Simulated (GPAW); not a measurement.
**CsBr (honeycomb monolayer): G0W0 on several meshes in GPAW**

Wanted: mesh dependence and cost of G0W0 for CsBr (honeycomb monolayer).

Main program and level: GPAW 26.7.0; LDA and many-body steps on it, plane waves.

## Step 1: Set-up

The cell holds 2 atoms: 1 Cs and 1 Br. Cell: a = 5.778 Å, b = 5.778 Å, c = 11.400 Å, α = 90.0°, β = 90.0°, γ = 120.0°. Vacuum lies along c.

Coordinates:

```xyz
2
Lattice="5.7781 0.0000 0.0000 -2.8891 5.0040 0.0000 0.0000 0.0000 11.4000" Properties=species:S:1:pos:R:3
Cs    0.0000    3.3360    5.6956
Br    2.8891    1.6680    5.7043
```

The structure was relaxed with LDA. The runs that relaxed it are not among those shown. Spin-orbit coupling is left out unless a step names it.

## Step 2: Empty states on the mesh, 6×6×1 mesh, 357 bands

This step: GPAW 26.7.0; DFT, LDA, plane waves, PAW.

The sums over transitions need many empty states on a uniform mesh; this step solves for them.

Input file run.py:

```python
import json
import numpy as np
from gpaw.mpi import world
from gpaw import GPAW

calc = GPAW('gs.gpw').fixed_density(kpts={'size': (6, 6, 1), 'gamma': True},
    nbands=416,
    convergence={'bands': 357},
    txt='nscf.txt')
calc.write('full.gpw', mode='all')
res = {}
kpts = calc.get_ibz_k_points()
res['kpts'] = kpts
res['eigenvalues'] = [calc.get_eigenvalues(kpt=k) for k in range(len(kpts))]
res['n_electrons'] = calc.get_number_of_electrons()

if world.rank == 0:
    with open('result.json', 'w') as f:
        json.dump(res, f, default=lambda x: x.tolist())
```

Command:

```console
mpirun -n 4 gpaw python run.py
```

Numbers of over 12 decimals in the logs are rounded to 6 here.

The log of the run:

```text
Diagonalizing LCAO Hamiltonian
Converting LCAO to pw mode
convergence criteria:
- Maximum integral of absolute [eigenst]ate change: 4e-08 eV^2 / valence electron
maximum number of iterations: 100

SCF iterations
|iter     |     time |      energy | eigst |  dens |
|iter:   1|  |             | +4.79 |       |
|iter:   2|  |             | +3.60 |       |
|iter:   3|  |             | +2.49 |       |
[...]
|iter:  16|  |             | -6.83 |       |
|iter:  17|  |             | -7.17 |       |
|iter:  18|  |             | -7.42c|       |
SCF steps: 18
  __  _  _
 | _ |_)|_||  |
 |__||  | ||/\| - 26.7.0

Input parameters:
  mode=PW(ecut=450.000000),
  convergence={'bands': 357},
  gpts=array([30, 30, 56]),
  kpts=MonkhorstPack(size=(6, 6, 1), gamma=True),
  maxiter=100,
  nbands=416,
  occupations=Occupations(name='fermi-dirac', width=0.001, fixmagmom=False),
  parallel={},
  xc=XC(name='LDA')
# Writing to full.gpw (mode='all')
  [... matrices ...]

timing:  # [seconds]
  Total: 0.145  # ━━━━━━━━━━━━━━━━━━━━━━━━━━━━━━━━━━━━━━━━━━━━━━━━━━━━━━━━━━━
```

Run time: 5.2 min. Hardware: 4 MPI ranks of Arm Neoverse V1, shared host; peak memory 1.8 GiB.

This step gave:

- gap: 4.104 eV
- k of the valence top: 0.3333, 0.3333, 0
- k of the conduction bottom: 0, 0, 0
- least direct gap: 4.265 eV
- k points computed: 7
- lowest point of the top converged band, above the valence top: 62.0365 eV

On this mesh the gap is 4.104 eV.

## Step 3: 6×6×1

Now the one-shot GW correction: screening in the RPA, then the self-energy of the levels asked for.

This step: G0W0 on LDA, plane waves, PAW.

Input file run.py:

```python
import json
import numpy as np
from gpaw.mpi import world
from gpaw.response.g0w0 import G0W0

gw = G0W0('full.gpw',
    filename='gw',
    kpts=[0, 4],
    bands=(6, 10),
    ecut=36,
    nbands=161,
    truncation='2D',
    integrate_gamma='sphere',
    q0_correction=True,
    frequencies={'type': 'nonlinear', 'domega0': 0.15, 'omega2': 15.0},
    eta=0.1,
    nblocksmax=True)
gw.calculate()
res = {mode: {k: v for k, v in r.items() if k != 'sigma_eskwn'}
       for mode, r in gw.all_results.items()}

if world.rank == 0:
    with open('result.json', 'w') as f:
        json.dump(res, f, default=lambda x: x.tolist())
```

Command:

```console
mpirun -n 4 gpaw python run.py
```

The log of the run:

```text
Using integrator: PointIntegrator
NonLinearFrequencyDescriptor(from 0.000 to 58.382 eV, 150 points)
Nonperiodic BCs:  [False False  True]
Using integrator: PointIntegrator
NonLinearFrequencyDescriptor(from 0.000 to 58.382 eV, 150 points)
Nonperiodic BCs:  [False False  True]
Applying analytical 2D correction to W:
    Evaluating Gamma point contribution to W on a 13x13x1 grid
  ___  _ _ _
 |   || | | |
 | | || | | |
 |__ ||_____|
 |___|

BZ k-points: Symmetries present (total): 6

  [... matrices ...]
36 k-points: 6 x 6 x 1 Monkhorst-Pack grid + [1/12,1/12,0.000000]
7 k-points in the irreducible part of the Brillouin zone
       k-points in crystal coordinates                weights
   0:     0.00000000    0.00000000    0.00000000          1/36
   1:     0.16666667    0.00000000    0.00000000          6/36
   2:     0.33333333   -0.16666667    0.00000000          6/36
   3:     0.33333333    0.00000000    0.00000000          6/36
   4:     0.33333333    0.33333333    0.00000000          2/36
   5:     0.50000000    0.33333333    0.00000000         12/36
   6:     0.50000000    0.50000000    0.00000000          3/36

Distributing spins, k-points and bands (1 x 2 x 4) over 1 process
Number of blocks: 4

Quasi particle states:
k-points (IBZ indices): [0, 4]
Band range: (6, 10)
  [... matrices ...]
Computational parameters:
Plane wave cut-off: 36 eV
Number of bands: 161
Coulomb cutoff: 2D
Broadening: 0.1 eV

fxc modes: GW
Kernel: RPA
Using full-frequency real axis integration
Summing all q:

Calculating screened Coulomb potential
2D Coulomb truncation
NonLinearFrequencyDescriptor(from 0.000 to 58.382 eV, 150 points)
Removing empty qpoint cache files...

Calculating chi0 body with:
    Ground state adapter containing:
    Number of spins: 1
    Number of kpoints: 36
    Number of irreducible kpoints: 7
    Number of completely occupied states: 8
    Number of partially occupied states: 8
    Occupied states memory: 6.15234375 M / cpu

    Linear response parametrization:
    q_c: [1.3877787807814457e-17, 1.3877787807814457e-17, 0.0]
    Number of frequency points: 150
    Planewave cutoff: 36.0
    Number of bands: 161
    Number of planewaves: 161
    Broadening (eta): 0.1
    comm.size: 4
    kncomm.size: 1
    blockcomm.size: 4

    Memory estimate of potentially large arrays:
        chi0_wGG: 14.832115 M / cpu
Integrating chi0 body.

Symmetries of q_c:
    Direct symmetries (Uq -> q): 6
    Indirect symmetries (TUq -> q): 6
In total 12 allowed symmetries.

  [... matrices ...]
7 groups of equivalent kpoints. 80.555556% reduction.

Integral kind: spectral function
Integrating chi0 head and wings.

Symmetries of q_c:
    Direct symmetries (Uq -> q): 6
    Indirect symmetries (TUq -> q): 6
In total 12 allowed symmetries.

  [... matrices ...]
7 groups of equivalent kpoints. 80.555556% reduction.

Integral kind: spectral function wings

Calculating chi0 body with:
    Ground state adapter containing:
    Number of spins: 1
    Number of kpoints: 36
    Number of irreducible kpoints: 7
    Number of completely occupied states: 8
    Number of partially occupied states: 8
[... the further q-points ...]

Results:
f:      Occupation numbers
eps:     KS-eigenvalues [eV]
vxc:     KS vxc [eV]
exx:     Exact exchange [eV]
sigma:   Self-energies [eV]
dsigma:  Self-energy derivatives
Z:       Renormalization factors
qp:      QP-energies [eV]

k-point 0 (0): (0.000, 0.000, 0.000)                GW
band       f     eps     vxc     exx   sigma  dsigma       Z      qp
                                                                   GW
   6   1.000  -4.243 -14.893 -18.575   1.488  -0.221   0.819  -6.039
   7   1.000  -4.018 -14.594 -18.393   1.476  -0.205   0.830  -5.945
   8   0.000   0.247  -4.445  -1.755  -1.318  -0.089   0.919   1.507
   9   0.000   1.924  -3.903  -1.669  -1.094  -0.079   0.927   2.981

k-point 1 (4): (0.333, 0.333, 0.000)                GW
band       f     eps     vxc     exx   sigma  dsigma       Z      qp
                                                                   GW
   6   1.000  -4.096 -14.385 -18.202   1.470  -0.217   0.822  -6.024
   7   1.000  -3.857 -15.779 -19.356   1.498  -0.188   0.842  -5.606
   8   0.000   1.491  -6.250  -2.818  -1.574  -0.119   0.893   3.152
   9   0.000   1.864  -5.635  -2.337  -1.462  -0.103   0.907   3.529
```

Wall time 87 s (4 MPI ranks); peak memory 2 GiB; 5.8 min of CPU time.

Numbers from this step:

```
G0W0 gap on the points computed              : 7.113 eV
least direct G0W0 gap on the computed points : 7.453 eV
Z at the valence top                         : 0.8417
Z at the conduction bottom                   : 0.9185
starting gap on the mesh                     : 4.104 eV
k of the valence top                         : 0.3333, 0.3333, 0
k of the conduction bottom                   : 0, 0, 0
```

The gap on the mesh goes from 4.10 eV to 7.11 eV, a correction of +3.01 eV.

## Step 4: Empty states on the mesh, 3×3×1 mesh, 171 bands

This step: DFT, LDA, plane waves, PAW.

Input file run.py:

```python
import json
import numpy as np
from gpaw.mpi import world
from gpaw import GPAW

calc = GPAW('gs.gpw').fixed_density(kpts={'size': (3, 3, 1), 'gamma': True},
    nbands=199,
    convergence={'bands': 171},
    txt='nscf.txt')
calc.write('full.gpw', mode='all')
res = {}
kpts = calc.get_ibz_k_points()
res['kpts'] = kpts
res['eigenvalues'] = [calc.get_eigenvalues(kpt=k) for k in range(len(kpts))]
res['n_electrons'] = calc.get_number_of_electrons()

if world.rank == 0:
    with open('result.json', 'w') as f:
        json.dump(res, f, default=lambda x: x.tolist())
```

Command:

```console
mpirun -n 4 gpaw python run.py
```

The log of the run:

```text
Diagonalizing LCAO Hamiltonian
Converting LCAO to pw mode
convergence criteria:
- Maximum integral of absolute [eigenst]ate change: 4e-08 eV^2 / valence electron
maximum number of iterations: 100

SCF iterations
|iter     |     time |      energy | eigst |  dens |
|iter:   1|  |             | +4.41 |       |
|iter:   2|  |             | +3.15 |       |
|iter:   3|  |             | +2.04 |       |
[...]
|iter:  13|  |             | -6.53 |       |
|iter:  14|  |             | -7.25 |       |
|iter:  15|  |             | -7.49c|       |
SCF steps: 15
  __  _  _
 | _ |_)|_||  |
 |__||  | ||/\| - 26.7.0

Input parameters:
  mode=PW(ecut=450.000000),
  convergence={'bands': 171},
  gpts=array([30, 30, 56]),
  kpts=MonkhorstPack(size=(3, 3, 1), gamma=True),
  maxiter=100,
  nbands=199,
  occupations=Occupations(name='fermi-dirac', width=0.001, fixmagmom=False),
  parallel={},
  xc=XC(name='LDA')
# Writing to full.gpw (mode='all')
  [... matrices ...]

timing:  # [seconds]
  Total: 0.074  # ━━━━━━━━━━━━━━━━━━━━━━━━━━━━━━━━━━━━━━━━━━━━━━━━━━━━━━━━━━━
```

It took 39 s on 4 MPI ranks; peak memory 0.87 GiB.

Numbers from this step:

```yaml
gap: 4.104 eV
k_of_the_valence_top: 0.3333, 0.3333, 0
k_of_the_conduction_bottom: 0, 0, 0
least_direct_gap: 4.265 eV
k_points_computed: 3
lowest_point_of_the_top_converged_band_above_the_valence_top: 38.83 eV
```

On this mesh the gap is 4.104 eV.

## Step 5: 3×3×1

This step: G0W0 on LDA, plane waves, PAW.

Input file run.py:

```python
import json
import numpy as np
from gpaw.mpi import world
from gpaw.response.g0w0 import G0W0

gw = G0W0('full.gpw',
    filename='gw',
    kpts=[0, 2],
    bands=(6, 10),
    ecut=36,
    nbands=161,
    truncation='2D',
    integrate_gamma='sphere',
    q0_correction=True,
    frequencies={'type': 'nonlinear', 'domega0': 0.15, 'omega2': 15.0},
    eta=0.1,
    nblocksmax=True)
gw.calculate()
res = {mode: {k: v for k, v in r.items() if k != 'sigma_eskwn'}
       for mode, r in gw.all_results.items()}

if world.rank == 0:
    with open('result.json', 'w') as f:
        json.dump(res, f, default=lambda x: x.tolist())
```

Command:

```console
mpirun -n 4 gpaw python run.py
```

The log of the run:

```text
Using integrator: PointIntegrator
NonLinearFrequencyDescriptor(from 0.000 to 57.370 eV, 149 points)
Nonperiodic BCs:  [False False  True]
Using integrator: PointIntegrator
NonLinearFrequencyDescriptor(from 0.000 to 57.370 eV, 149 points)
Nonperiodic BCs:  [False False  True]
Applying analytical 2D correction to W:
    Evaluating Gamma point contribution to W on a 25x25x1 grid
  ___  _ _ _
 |   || | | |
 | | || | | |
 |__ ||_____|
 |___|

BZ k-points: Symmetries present (total): 6

  [... matrices ...]
9 k-points: 3 x 3 x 1 Monkhorst-Pack grid
3 k-points in the irreducible part of the Brillouin zone
       k-points in crystal coordinates                weights
   0:     0.00000000    0.00000000    0.00000000          1/9
   1:     0.33333333    0.00000000    0.00000000          6/9
   2:     0.33333333    0.33333333    0.00000000          2/9

Distributing spins, k-points and bands (1 x 2 x 4) over 1 process
Number of blocks: 4

Quasi particle states:
k-points (IBZ indices): [0, 2]
Band range: (6, 10)
  [... matrices ...]
Computational parameters:
Plane wave cut-off: 36 eV
Number of bands: 161
Coulomb cutoff: 2D
Broadening: 0.1 eV

fxc modes: GW
Kernel: RPA
Using full-frequency real axis integration
Summing all q:

Calculating screened Coulomb potential
2D Coulomb truncation
NonLinearFrequencyDescriptor(from 0.000 to 57.370 eV, 149 points)
Removing empty qpoint cache files...

Calculating chi0 body with:
    Ground state adapter containing:
    Number of spins: 1
    Number of kpoints: 9
    Number of irreducible kpoints: 3
    Number of completely occupied states: 8
    Number of partially occupied states: 8
    Occupied states memory: 6.15234375 M / cpu

    Linear response parametrization:
    q_c: [0.0, 0.0, 0.0]
    Number of frequency points: 149
    Planewave cutoff: 36.0
    Number of bands: 161
    Number of planewaves: 161
    Broadening (eta): 0.1
    comm.size: 4
    kncomm.size: 1
    blockcomm.size: 4

    Memory estimate of potentially large arrays:
        chi0_wGG: 14.733234 M / cpu
Integrating chi0 body.

Symmetries of q_c:
    Direct symmetries (Uq -> q): 6
    Indirect symmetries (TUq -> q): 6
In total 12 allowed symmetries.

  [... matrices ...]
3 groups of equivalent kpoints. 66.666667% reduction.

Integral kind: spectral function
Integrating chi0 head and wings.

Symmetries of q_c:
    Direct symmetries (Uq -> q): 6
    Indirect symmetries (TUq -> q): 6
In total 12 allowed symmetries.

  [... matrices ...]
3 groups of equivalent kpoints. 66.666667% reduction.

Integral kind: spectral function wings

Calculating chi0 body with:
    Ground state adapter containing:
    Number of spins: 1
    Number of kpoints: 9
    Number of irreducible kpoints: 3
    Number of completely occupied states: 8
    Number of partially occupied states: 8
    Occupied states memory: 6.15234375 M / cpu

[... the further q-points ...]

Results:
f:      Occupation numbers
eps:     KS-eigenvalues [eV]
vxc:     KS vxc [eV]
exx:     Exact exchange [eV]
sigma:   Self-energies [eV]
dsigma:  Self-energy derivatives
Z:       Renormalization factors
qp:      QP-energies [eV]

k-point 0 (0): (0.000, 0.000, 0.000)                GW
band       f     eps     vxc     exx   sigma  dsigma       Z      qp
                                                                   GW
   6   1.000  -4.243 -14.893 -18.579   1.463  -0.213   0.825  -6.075
   7   1.000  -4.018 -14.594 -18.393   1.460  -0.224   0.817  -5.928
   8   0.000   0.247  -4.445  -1.752  -1.352  -0.109   0.902   1.456
[...]
k-point 1 (2): (0.333, 0.333, 0.000)                GW
band       f     eps     vxc     exx   sigma  dsigma       Z      qp
                                                                   GW
[...]
8   0.000   1.491  -6.250  -2.818  -1.572  -0.112   0.899   3.164
   9   0.000   1.864  -5.635  -2.337  -1.480  -0.101   0.908   3.515
```

The job ended after 21 s (4 MPI ranks; peak memory 1.7 GiB; 85 s of CPU time).

Numbers from this step:

```yaml
g0w0_gap_on_the_points_computed: 7.078 eV
least_direct_g0w0_gap_on_the_computed_points: 7.384 eV
z_at_the_valence_top: 0.8405
z_at_the_conduction_bottom: 0.9016
starting_gap_on_the_mesh: 4.104 eV
k_of_the_valence_top: 0.3333, 0.3333, 0
k_of_the_conduction_bottom: 0, 0, 0
```

Against G0W0 in GPAW (6×6×1 mesh, 161 bands, screening to 36 eV, full frequency, Hilbert transform), the gap moves by −0.035 eV.

## Step 6: Side by side

Times are wall times on 4 MPI ranks of Arm Neoverse V1, shared host, good to a factor of about two.

```tsv
run	mesh	bands	screening cutoff (eV)	DFT gap (eV)	gap on the mesh (eV)	direct (eV)	time
6×6×1	6×6×1	161	36	4.104	7.113	7.453	87 s
3×3×1	3×3×1	161	36	4.104	7.078	7.384	21 s
```

## Step 7: Outcome

| Quantity | Value |
| --- | --- |
| 6×6×1 | 7.113 eV |
| 3×3×1 | 7.078 eV |
| known limits | not at the basis limit; no spin-orbit coupling |

**Reading.** 3×3×1: −0.035 eV against 6×6×1. Bands and cutoff are finite, so the gap is not at the basis limit. The miss can reach some tenths of an eV and take either sign; the mesh is an error of its own. These stock PAW sets were not made for GW; the filled d or f shell of Br lies in the frozen core, which bears on start and correction. In the G0W0 runs levels were corrected at 2 k points alone, so a gap called «on the mesh» is the least over those, and an edge elsewhere would be missed. Mesh or cutoff lie under what a gap needs, so these runs test behaviour and cost; their gaps are not to be quoted. The many-body steps are scalar-relativistic: spin-orbit coupling is not in them.

[Paths, hosts, dates, memory and timing lines, banners, echoed tables and standing remarks are left out of the program output.]

[Logs are printed without paths, hosts, clocks, repeated set-up lines and the standing remarks that a program may print on its own settings, such as how far it seeks lower states.]

[Runs of the session that timed out or met a known fault of the program may be left out.]

[Hosts, paths, dates, database ids (printed as entryN), source tags and the programs' standing remarks are cut or masked in the printed files.]
